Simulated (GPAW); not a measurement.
```xyz
12
Lattice="9.000 0.000 0.000 0.000 9.000 0.000 0.000 0.000 45.100" Properties=species:S:1:pos:R:3 subject="A K chain with an H atom on top of one atom: converging a transmission" method="GPAW LCAO, PAW setups; Landauer transmission from Green's functions with principal layers (ASE), zero bias (and 1 further level or step)" program="GPAW 26.7.0" settings_of_one_run="DZP basis, LDA, grid spacing 0.2 Å, smearing width 0.1 eV, energies (-2, 2, 0.05) eV, broadening 0.0001 eV, 1×1×2 SCF mesh, 9 k-points along the leads, period 12.3 Å, temperature 200 K, bias (0.1, 0.2, 0.5, 1, 1.5, 2) V" cost="16 runs, 60 min in all on 2 threads of Intel Xeon Platinum 8259CL at 2.50GHz (Skylake/Cascade Lake), shared host (the runs of this entry)" notes="The geometry was built from estimated bond lengths and not relaxed, so the numbers describe this model structure. The currents use the zero-bias T(E) throughout, which holds only while the bias is small against the distance to the nearest feature. Within about eight thermal energies of the Fermi level ln T(E) bends sharply from one computed energy to the next, or the lead’s channel count changes, so the thermal averages, above all the thermopower, rest on an interpolation that may be rough." conductance_at_the_base_settings="0.00228 G₀" range_over_the_width_of_the_vacuum_box_5_to_13_a="0.00228 to 0.190 G₀" range_over_the_smearing_0p01_to_0p4_ev="2.8e-4 to 0.00488 G₀" range_over_the_k_points_along_the_lead_2_to_30="0.00228 to 0.00228 G₀" range_over_the_k_points_along_the_junction_cell_1_to_6="0.00213 to 0.00228 G₀"
K     4.500    4.500    2.050
K     4.500    4.500    6.150
K     4.500    4.500   10.250
K     4.500    4.500   14.350
K     4.500    4.500   18.450
K     4.500    4.500   22.550
H     6.586    4.500   22.550
K     4.500    4.500   26.650
K     4.500    4.500   30.750
K     4.500    4.500   34.850
K     4.500    4.500   38.950
K     4.500    4.500   43.050
```

[Logs are printed without paths, hosts, clocks, repeated set-up lines and the standing remarks that a program may print on its own settings, such as how far it seeks lower states.]

[Hosts, paths, dates, database ids (printed as entryN), source tags and the programs' standing remarks are cut or masked in the printed files.]
